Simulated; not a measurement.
## Dielectric response of SrGeO3 (001), SrO faces films: cost of one run

Plane-wave DFT, PBE, built-in PAW (set soft_1); PAW set soft_1. The cell holds 17 atoms.

input.yaml

```yaml
crystal:
  lattice:
    - [3.8, 0.0, 0.0]
    - [0.0, 3.8, 0.0]
    - [0.0, 0.0, 29.4]
  atoms:
    - { symbol: Sr, position: [0.0, 0.0, 0.3065200837] }
    - { symbol: O, position: [0.5, 0.5, 0.3012861586] }
    - { symbol: Ge, position: [0.5, 0.5, 0.3662685964] }
[... 8 atom lines left out ...]
    - { symbol: O, position: [0.5, 0.5, 0.5663114381] }
    - { symbol: Ge, position: [0.5, 0.5, 0.6337314036] }
    - { symbol: O, position: [0.0, 0.5, 0.6323906221] }
    - { symbol: O, position: [0.5, 0.0, 0.6323906221] }
    - { symbol: Sr, position: [0.0, 0.0, 0.6934799164] }
    - { symbol: O, position: [0.5, 0.5, 0.698713841] }
kpoints:
  mp_grid: { grid: [10, 10, 1] }
hamiltonian:
  xc: pbe
  pseudopotentials: { kind: paw, paw: { folder: soft_1 } }
scf:
  occupations: { method: fermi_dirac, width: 0.03 }
  convergence: { dr2_threshold: 1.0e-10 }
efield:
  axis: 3
  dipole_correction: true
  ramp_position: 0.97
  ramp_width: 0.06
  amplitude: -0.1
output:
  write_potential: true
  write_density: true
  volumetric_format: npy
```

Run with:

```bash
dft run input.yaml --threads 4 --pin off --max-ram 8192MiB --backend cpu --events-out ev --progress --plain --runs-dir out
```

The cutoff in use is 420 eV. For reference, a run of the same kind (27 atoms, 21 k-points, 140 bands and 10,427 plane waves; 15 SCF cycles) took 1.8 min and 2.7 GiB on the same hardware.

Q: Estimate wall time and peak memory on 4 threads of AMD EPYC 7B13 (Zen 3), shared host.

A cutoff of 420 eV is a sphere of radius 10.5 Å⁻¹, so a cell of 425 Å³ holds about V·G³/6π² = 8,297 plane waves. At two electrons a band, the 142 electrons need 71 bands, and 17 more are carried. Symmetry cuts the 10×10×1 mesh from 100 to 21 points. The run has 21 k-points, 88 bands and 8,299 plane waves. Taking the work of a cycle as k-points × spins × bands × plane waves, that is 0.5 times the reference, or 53 s at the reference's 15 cycles. The run needed as many. One copy of the wavefunctions takes 0.23 GiB at 16 bytes a coefficient, against 0.46 GiB in the reference; grids, projectors and work arrays come on top. Measured: about 37 s, with a peak of 1.6 GiB. The run was quicker than this simple count says.

[Logs are printed without paths, hosts, clocks, repeated set-up lines and the standing remarks that a program may print on its own settings, such as how far it seeks lower states.]

[Hosts, paths, dates, database ids (printed as entryN), source tags and the programs' standing remarks are cut or masked in the printed files.]

[Maps of the electrostatic potential energy from the program leave out the sawtooth potential of an applied field or a dipole correction, so their vacuum need not be flat; planar profiles and work functions include it.]
